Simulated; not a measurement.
Entries from a set of simulations; values are calculated unless marked as measured.

VInS3 (model cell, started as cubic perovskite with V in the octahedra): phonons and vibrational spectra. Symmetry: Pm-3m, No. 221, cubic system. Conventional cell: a = 4.579 Å, b = 4.579 Å, c = 4.579 Å, α = 90.00°, β = 90.00°, γ = 90.00°. In has 12 S at 3.24 Å nearest. Nearest to V lie 6 S at 2.29 Å. Nearest to S lie 2 V at 2.29 Å and 4 In at 3.24 Å. Farther neighbours and most contacts between anions are not listed. The calculation used DFT PBEsol, scalar-relativistic, plane waves, PAW; PAW set soft_1, with cutoff 420 eV, 8×8×8 k-mesh, 4×4×4 q-mesh, Methfessel-Paxton occupations, smearing width 0.2 eV, PAW set soft 1 in one of its runs. The space group (within 0.01 Å) is Pm-3m, the volume per atom is 19.2 Å³ and the electronic character is no gap on this mesh. The highest optical mode at the zone centre (no LO-TO term) is 332 cm⁻¹. The lowest optical zone-centre mode is -76.8 cm⁻¹ and the lowest mode on the q mesh (acoustic modes at Γ apart) is -170 cm⁻¹. The highest frequency on the path or at a solved wavevector is 448 cm⁻¹. For “imaginary modes on the 4×4×4 q mesh” the answer is yes. It took 2 runs, 19 min in all on 4 threads of Arm Neoverse V1, shared host (the runs of this entry). Modes are clearly imaginary (beyond 10i cm⁻¹) at 10 of the 10 irreducible wavevectors, most at q = (-0.5, -0.5, -0.5) (170.0i cm⁻¹), so this structure is not a minimum of the energy. The optical modes at Γ span -77 to 332 cm⁻¹ (negative means imaginary). The structure was built from a prototype and need not be the compound's stable phase. This run has no spin polarisation, although V can carry a moment. The program's warnings: eigensolver not converged and vibrations at or below zero. With no gap, or one that is small against the smearing, the frequencies hang on the k mesh and the smearing, most of all near Kohn anomalies. The phonon runs are without spin polarisation, although V often carries a moment. The PAW files were made for PBE and serve the other functionals too. A phonon run warned that its eigensolver left some bands unconverged in a pass. The starting cell was built on a prototype and not taken from a measurement, so the phase need not exist. These are harmonic frequencies at zero temperature: anharmonic shifts, linewidths and thermal expansion are left out.

[Hosts, paths, dates, database ids (printed as entryN), source tags and the programs' standing remarks are cut or masked in the printed files.]
